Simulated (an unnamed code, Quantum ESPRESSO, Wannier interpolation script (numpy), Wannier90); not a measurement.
# 2H MoCl2 monolayer: anomalous Hall and Nernst conductivities from Wannier functions, part 2 of 2

Aim: the intrinsic anomalous Hall and Nernst conductivities of 2H MoCl2 monolayer, and how far they are converged.

unnamed code; PBE, plane waves, spinors with spin–orbit coupling; Wannier interpolation.

So far. Step 4 (Self-consistent run): The largest moment ends at 0.37 μB, far under the largest typed one. Step 5 (Topological invariants): The lowest 28 bands and the next ones touch, or come too close for this mesh to tell, so no index of the whole zone is read.

## (7) Interpolation on dense meshes

Level of this step: Wannier interpolation of PBE plane-wave DFT on spinors with spin-orbit coupling, norm-conserving fully relativistic potentials; rigid bands, intrinsic parts; majority spin along the axis (Wannier interpolation script (numpy)).

The Berry curvature peaks sharply where spin–orbit coupling splits states near the Fermi energy, so the sum is repeated on finer meshes, and a temperature smooths the occupation step.

A script picks the subspace from the projections, lowers the spread by a short descent, and takes spin and orbital operators from the orthonormalised projections. Pairs of states closer than 0.02 eV are damped in the spin and orbital sums (the key broadening serves the optics alone). Meshes are rounded to multiples of the Wannier mesh, and the results are averaged over the point group, which imposes its zeros and equalities. The tops of the windows are set anew from the energies on the Wannier mesh. The cell holds 16.3 Å along the normal, vacuum included. Logs give S/cm of that cell; tables and results give the sheet's conductance, and components with a current or field along the normal have no meaning. The axis is that of the majority spin, which the programs print as a positive magnetization.

The input, berry.in:

```
seed = w
model = projections
fermi_energy = 2.22456
temperature = 300
threads = 4
electrons = 20
moments = -0.000 0.000 0.368  -0.000 -0.000 0.036  -0.000 0.000 0.036
meshes = 60 60 1  130 130 1  195 195 1
reduce_mesh = true
outer_window = -16.38 12.58
frozen_window = -16.38 4.70
subspace_iterations = 15
spread_steps = 150
start = atomic
broadening = 0.1
plane = -0.5 -0.5 -0.0  1 0 0  0 1 0
plane_points = 61
node_window = 0.2
node_mesh = 14
tight_binding_limit = true
bands_file = bands.tsv
path = 0 0 0  0.5 0 0  0.33333333 0.33333333 0  0 0 0
check_window = 1.5
```

Run with:

```console
$ python berry.py berry.in
```

The program printed:

```text
Wannier interpolation of Berry-phase quantities

 bands 58, functions 28, k-points 25 (5 5 1), neighbours 8
 states in the outer window: 46 to 49; frozen: 26 to 27
 subspace: Omega_I = 27.7634 A^2 after 15 iterations; least singular value of the projections 8.75e-02; spread descent 150 steps; share on the trial orbitals 0.9664
 total spread 32.7632 A^2
   n      centre (A)                     spread (A^2)
   1    0.0000    0.0320    8.1600     1.3351
   2    0.0002    0.0393    8.1600     1.2820
   3    0.0462    0.0518    8.1600     1.3116
   4   -0.0492    0.0509    8.1600     1.3258
   5    0.0002    0.0107    8.1600     1.3041
   6    0.0000    0.0099    8.1600     1.3520
[...]
sums are averaged over 12 operations of the point group (6 with time reversal)
 Fermi level of the model for 20 electrons at 300 K: 2.2063 eV (-18 meV from the typed one)

 bands on the path within 1.5 eV of the Fermi level: miss against the run's own, r.m.s. 12.3 meV, largest 60 meV (718 levels)
 model ready after 4 s

 anomalous Hall conductivity at the Fermi level (S/cm)
   mesh            T = 0: yz          zx          xy    |  T: yz          zx          xy       seconds   points summed
   60   60    1          0.0         0.0       -40.9  |         0.0         0.0        -5.3       1.5      3600
  130  130    1          0.0         0.0       -40.3  |         0.0         0.0        -7.7       1.3      3150
  195  195    1          0.0         0.0       -38.9  |         0.0         0.0        -7.8       2.8      6850
 mesh 60 60 1: spin Hall z:xy x:yz y:zx     185.9      -1.3     -23.5; orbital     973.1    -329.5     374.9; Nernst   0.000   0.000   0.258
 mesh 130 130 1: spin Hall z:xy x:yz y:zx     188.2      -1.2     -22.4; orbital     972.0    -329.2     376.5; Nernst   0.000   0.000   0.249
 mesh 195 195 1: spin Hall z:xy x:yz y:zx     188.1      -1.2     -22.5; orbital     971.9    -329.2     376.1; Nernst   0.000   0.000   0.248
 without the off-diagonal position elements, mesh 130 130 1, at T:         0.0         0.0        -9.2
 largest part removed by the averaging on the shifted mesh 60 60 1 (noise of model and mesh): ahc 0, shc 2, ohc 11

 at the Fermi level, T = 300 K: states below 20.000, density of states 3.273 /eV a cell
 anomalous Nernst conductivity yz zx xy (A/(m K)):     0.000     0.000     0.248
 plasma energies xx yy zz (eV):    3.040    3.040    0.000
 spin moment of the model (muB):    0.000    0.000    0.459
 orbital moment about the atoms (muB):   0.0000   0.0000  -0.0521
 spin Hall conductivity ((hbar/e) S/cm); rows current, columns field
   x         0.0        0.0        0.0
             0.0        0.0       -1.2
             0.0       22.5        0.0
   y         0.0        0.0        1.2
             0.0        0.0        0.0
           -22.5        0.0        0.0
   z         0.0      188.1        0.0
          -188.1        0.0        0.0
             0.0        0.0        0.0
 orbital (atom-centred) Hall conductivity ((hbar/e) S/cm); rows current, columns field
   x         0.0        0.0        0.0
             0.0        0.0     -329.2
             0.0     -376.1        0.0
   y         0.0        0.0      329.2
             0.0        0.0        0.0
           376.1        0.0        0.0
   z         0.0      971.9        0.0
          -971.9        0.0        0.0
             0.0        0.0        0.0
[...]
curvature map on 61 x 61 points: largest |Omega| x y z (A^2)        0.5        0.4       99.5

 touching points of neighbouring bands within 0.2 eV: 11 found (1 s; the search isn't exhaustive)
    k (fractional)              lower band  E-EF (eV)  Chern number
  -0.1760  -0.4387   0.0000       19       0.162 line or unresolved
  -0.1618   0.2862   0.0000       21       0.016 line or unresolved
   0.1626   0.4564   0.0000       19       0.152 line or unresolved
   0.1001   0.2037   0.0000       21       0.124 line or unresolved
  -0.0432   0.3140   0.0000       21       0.177 line or unresolved
   0.2966  -0.0874   0.0000       21       0.071 line or unresolved
   0.2779   0.3022   0.0000       19      -0.113 line or unresolved
  -0.0975  -0.1942   0.0000       21       0.047 line or unresolved
   0.1320  -0.2989   0.0000       21       0.100 line or unresolved
  -0.3024   0.1111   0.0000       21       0.117 line or unresolved
  -0.2656  -0.3159   0.0000       19      -0.051 line or unresolved

 done after 14 s
```

It took 14 s on 4 threads of Arm Neoverse V1, shared host; peak memory 0.15 GiB.

The model's spin moment lies too far from the self-consistent one (limit: 5 % plus 0.06 μB), so its sums are not taken as properties.

Numbers from this step:

| Property | Result |
| --- | --- |
| least singular value of the projections | 0.08749 |
| miss along the path near the Fermi energy, r.m.s. | 0.01227 eV |
| miss along the path near the Fermi energy, largest | 0.06040 eV |

## (8) A second gauge

The Hall conductivity doesn't hang on the choice of functions if both span the same states, so a second set is a check.

The input, berry.in:

```
seed = w
model = tb_file
fermi_energy = 2.22456
temperature = 300
threads = 4
electrons = 20
moments = -0.000 0.000 0.368  -0.000 -0.000 0.036  -0.000 0.000 0.036
meshes = 60 60 1  130 130 1
all_quantities = false
reduce_mesh = true
bands_file = bands.tsv
path = 0 0 0  0.5 0 0  0.33333333 0.33333333 0  0 0 0
check_window = 1.5
```

Run with:

```console
$ python berry.py berry.in
```

The program printed:

```text
Wannier interpolation of Berry-phase quantities

 model read from w_tb: 28 functions, 43 lattice vectors, mesh 5 5 1
 total spread 31.9327 A^2
   n      centre (A)                     spread (A^2)
   1    0.0000    0.0300    8.1600     1.2451
   2   -0.0005    0.0223    8.1600     1.2602
   3    0.0025    0.0094    8.1600     1.3488
   4    0.1179   -0.0280    8.1600     1.3379
   5   -0.0054    0.0097    8.1600     1.3013
   6    0.1111   -0.0194    8.1600     1.2955
[...]
sums are averaged over 12 operations of the point group (6 with time reversal)
 Fermi level of the model for 20 electrons at 300 K: 2.2020 eV (-23 meV from the typed one)

 bands on the path within 1.5 eV of the Fermi level: miss against the run's own, r.m.s. 10.0 meV, largest 27 meV (718 levels)
 model ready after 0 s

 anomalous Hall conductivity at the Fermi level (S/cm)
   mesh            T = 0: yz          zx          xy    |  T: yz          zx          xy       seconds   points summed
   60   60    1          0.0         0.0       -40.7  |         0.0         0.0         0.8       0.6      3600
  130  130    1          0.0         0.0       -39.4  |         0.0         0.0        -3.6       0.5      3150
 largest part removed by the averaging on the shifted mesh 60 60 1 (noise of model and mesh): ahc 0

 at the Fermi level, T = 300 K: states below 20.000, density of states 3.275 /eV a cell
 anomalous Nernst conductivity yz zx xy (A/(m K)):     0.000     0.000     0.319

[...]
done after 2 s
```

It took 2 s on 4 threads; peak memory 0.1 GiB; 5.5 s of CPU time.

Numbers from this step:

- miss along the path near the Fermi energy, r.m.s.: 0.01002 eV
- total spread: 31.93 Å²

On the same mesh the Hall value goes from -0.0322 to -0.0153 e²/h; both are small. The Nernst value goes from 0.41 to 0.52 nA/K.

## (9) A changed input

One choice of the model is changed to see whether the results hang on it: no averaging over the point group.

The input, berry.in:

```
seed = w
model = projections
fermi_energy = 2.22456
temperature = 300
threads = 4
electrons = 20
moments = -0.000 0.000 0.368  -0.000 -0.000 0.036  -0.000 0.000 0.036
meshes = 60 60 1
outer_window = -16.38 12.58
frozen_window = -16.38 4.70
subspace_iterations = 15
spread_steps = 150
start = atomic
broadening = 0.1
symmetrise = false
reduce_mesh = false
bands_file = bands.tsv
path = 0 0 0  0.5 0 0  0.33333333 0.33333333 0  0 0 0
check_window = 1.5
```

Run with:

```console
$ python berry.py berry.in
```

The program printed:

```text
Wannier interpolation of Berry-phase quantities

 bands 58, functions 28, k-points 25 (5 5 1), neighbours 8
 states in the outer window: 46 to 49; frozen: 26 to 27
 subspace: Omega_I = 27.7634 A^2 after 15 iterations; least singular value of the projections 8.75e-02; spread descent 150 steps; share on the trial orbitals 0.9664
 total spread 32.7632 A^2
   n      centre (A)                     spread (A^2)
   1    0.0000    0.0320    8.1600     1.3351
   2    0.0002    0.0393    8.1600     1.2820
   3    0.0462    0.0518    8.1600     1.3116
   4   -0.0492    0.0509    8.1600     1.3258
   5    0.0002    0.0107    8.1600     1.3041
   6    0.0000    0.0099    8.1600     1.3520
[...]
sums are averaged over 1 operations of the point group (0 with time reversal)
 Fermi level of the model for 20 electrons at 300 K: 2.2064 eV (-18 meV from the typed one)

 bands on the path within 1.5 eV of the Fermi level: miss against the run's own, r.m.s. 12.3 meV, largest 60 meV (718 levels)
 model ready after 4 s

 anomalous Hall conductivity at the Fermi level (S/cm)
   mesh            T = 0: yz          zx          xy    |  T: yz          zx          xy       seconds   points summed
   60   60    1          0.1        -0.1       -40.9  |         0.0         0.0        -5.1       1.5      3600
 mesh 60 60 1: spin Hall z:xy x:yz y:zx     186.5      -1.3     -23.4; orbital     974.3    -330.7     374.9; Nernst   0.000   0.000   0.260
 largest part removed by the averaging on the shifted mesh 60 60 1 (noise of model and mesh): ahc 0, shc 0, ohc 0

 at the Fermi level, T = 300 K: states below 20.001, density of states 3.257 /eV a cell
 anomalous Nernst conductivity yz zx xy (A/(m K)):     0.000     0.000     0.260
 plasma energies xx yy zz (eV):    3.031    3.026    0.000
 spin moment of the model (muB):    0.000    0.000    0.459
 orbital moment about the atoms (muB):   0.0000   0.0000  -0.0517
 spin Hall conductivity ((hbar/e) S/cm); rows current, columns field
   x         1.1       -0.4        0.0
            -1.0        1.0       -1.3
            -1.9       23.6        0.0
   y        -0.5       -1.0        1.3
            -0.8        1.4        0.0
           -23.4        1.6        0.0
   z         0.2      186.5        0.0
          -185.6        0.4        0.0
             0.0        0.1        0.0
 orbital (atom-centred) Hall conductivity ((hbar/e) S/cm); rows current, columns field
   x        -3.2       -4.6        0.3
            -4.8       -0.4     -330.7
            -0.6     -375.5        0.0
   y        -5.1       10.9      328.3
             3.0        5.2        0.8
           374.9       -2.0        0.0
   z         1.9      974.3        0.0
          -972.3        3.7        0.0
             2.5        1.5       -0.1
 Berry curvature dipole D_ab:  -0.0006   0.0024   0.1177   0.0007   0.0006  -0.0227   0.0000   0.0000   0.0000

[...]
done after 6 s
```

The job ended after 6.2 s (4 threads; peak memory 0.12 GiB; 13 s of CPU time).

Numbers from this step:

```yaml
gauge_invariant_spread: 27.76 Å²
miss_along_the_path_near_the_fermi_energy_r_m_s: 0.01227 eV
miss_along_the_path_near_the_fermi_energy_largest: 0.06040 eV
total_spread: 32.76 Å²
```

On the same mesh the Hall value goes from -0.0221 to -0.0214 e²/h; both are small. The Nernst value goes from 0.42 to 0.42 nA/K.

## (10) Another try

One choice of the model is changed to see whether the results hang on it: neither subspace iterations nor spread descent (projections alone).

The input, berry.in:

```
seed = w
model = projections
fermi_energy = 2.22456
temperature = 300
threads = 4
electrons = 20
moments = -0.000 0.000 0.368  -0.000 -0.000 0.036  -0.000 0.000 0.036
meshes = 60 60 1  130 130 1
reduce_mesh = true
outer_window = -16.38 12.58
frozen_window = -16.38 4.70
start = atomic
broadening = 0.1
spread_steps = 0
subspace_iterations = 0
bands_file = bands.tsv
path = 0 0 0  0.5 0 0  0.33333333 0.33333333 0  0 0 0
check_window = 1.5
```

Run with:

```console
$ python berry.py berry.in
```

The program printed:

```text
Wannier interpolation of Berry-phase quantities

 bands 58, functions 28, k-points 25 (5 5 1), neighbours 8
 states in the outer window: 46 to 49; frozen: 26 to 27
 subspace: Omega_I = 32.6978 A^2 [...]; least singular value of the projections 2.80e-01; [...]; share on the trial orbitals 0.9926
 total spread 42.8228 A^2
   n      centre (A)                     spread (A^2)
   1    0.0000    0.0000    8.1600     4.5622
   2    0.0000    0.0000    8.1600     4.5378
   3    0.0000    0.0000    8.1600     1.4155
   4    0.0000    0.0000    8.1600     1.4269
   5    0.0000    0.0068    8.1600     1.3163
   6    0.0000    0.0060    8.1600     1.3630
[...]
sums are averaged over 12 operations of the point group (6 with time reversal)
 Fermi level of the model for 20 electrons at 300 K: 2.2310 eV (+6 meV from the typed one)

 bands on the path within 1.5 eV of the Fermi level: miss against the run's own, r.m.s. 35.6 meV, largest 140 meV (720 levels)
 model ready after 1 s

 anomalous Hall conductivity at the Fermi level (S/cm)
   mesh            T = 0: yz          zx          xy    |  T: yz          zx          xy       seconds   points summed
   60   60    1          0.0         0.0        -5.5  |         0.0         0.0       -13.4       1.4      3600
  130  130    1          0.0         0.0        -9.7  |         0.0         0.0       -13.9       1.3      3150
 mesh 60 60 1: spin Hall z:xy x:yz y:zx     175.5      -2.3     -23.4; orbital    1041.3    -364.8     398.7; Nernst   0.000   0.000  -0.111
 mesh 130 130 1: spin Hall z:xy x:yz y:zx     174.8      -2.4     -23.4; orbital    1041.4    -364.9     398.6; Nernst   0.000   0.000  -0.129
 largest part removed by the averaging on the shifted mesh 60 60 1 (noise of model and mesh): ahc 0, shc 0, ohc 1

 at the Fermi level, T = 300 K: states below 19.999, density of states 3.289 /eV a cell
 anomalous Nernst conductivity yz zx xy (A/(m K)):     0.000     0.000    -0.129
 plasma energies xx yy zz (eV):    3.031    3.031    0.000
 spin moment of the model (muB):    0.000    0.000    0.504
 orbital moment about the atoms (muB):   0.0000   0.0000  -0.0484
 spin Hall conductivity ((hbar/e) S/cm); rows current, columns field
   x         0.0        0.0        0.0
             0.0        0.0       -2.4
             0.0       23.4        0.0
   y         0.0        0.0        2.4
             0.0        0.0        0.0
           -23.4        0.0        0.0
   z         0.0      174.8        0.0
          -174.8        0.0        0.0
             0.0        0.0        0.0
 orbital (atom-centred) Hall conductivity ((hbar/e) S/cm); rows current, columns field
   x         0.0        0.0        0.0
             0.0        0.0     -364.9
             0.0     -398.6        0.0
   y         0.0        0.0      364.9
             0.0        0.0        0.0
           398.6        0.0        0.0
   z         0.0     1041.4        0.0
         -1041.4        0.0        0.0
             0.0        0.0        0.0
[...]
done after 3 s
```

Wall time 3.8 s (4 threads); peak memory 0.12 GiB.

Read from the output:

```yaml
gauge_invariant_spread: 32.70 Å²
miss_along_the_path_near_the_fermi_energy_r_m_s: 0.03557 eV
miss_along_the_path_near_the_fermi_energy_largest: 0.1400 eV
total_spread: 42.82 Å²
```

On the same mesh the Hall value goes from -0.0322 to -0.0585 e²/h; both are small. The Nernst value goes from 0.41 to -0.21 nA/K.

## (11) Outcome

```
Hall conductivities : none obtained
```

In words: No Hall value is taken from this chain: the model's moment is off, as told above.

[Logs and program files are shortened in this print: banners, set-up blocks, solver, clock and traceback lines can be left out without a mark of their own.]

[Logs are printed without paths, hosts, clocks, repeated set-up lines and the standing remarks that a program may print on its own settings, such as how far it seeks lower states.]

[Hosts, paths, dates, database ids (printed as entryN), source tags and the programs' standing remarks are cut or masked in the printed files.]

[Where a cell is said to come from a database of computed structures, the database is the Materials Project.]

[Lattice constants of own cells that a recipe calls measured were typed without a cited source.]

[This study's Quantum ESPRESSO runs used version 7.5.]
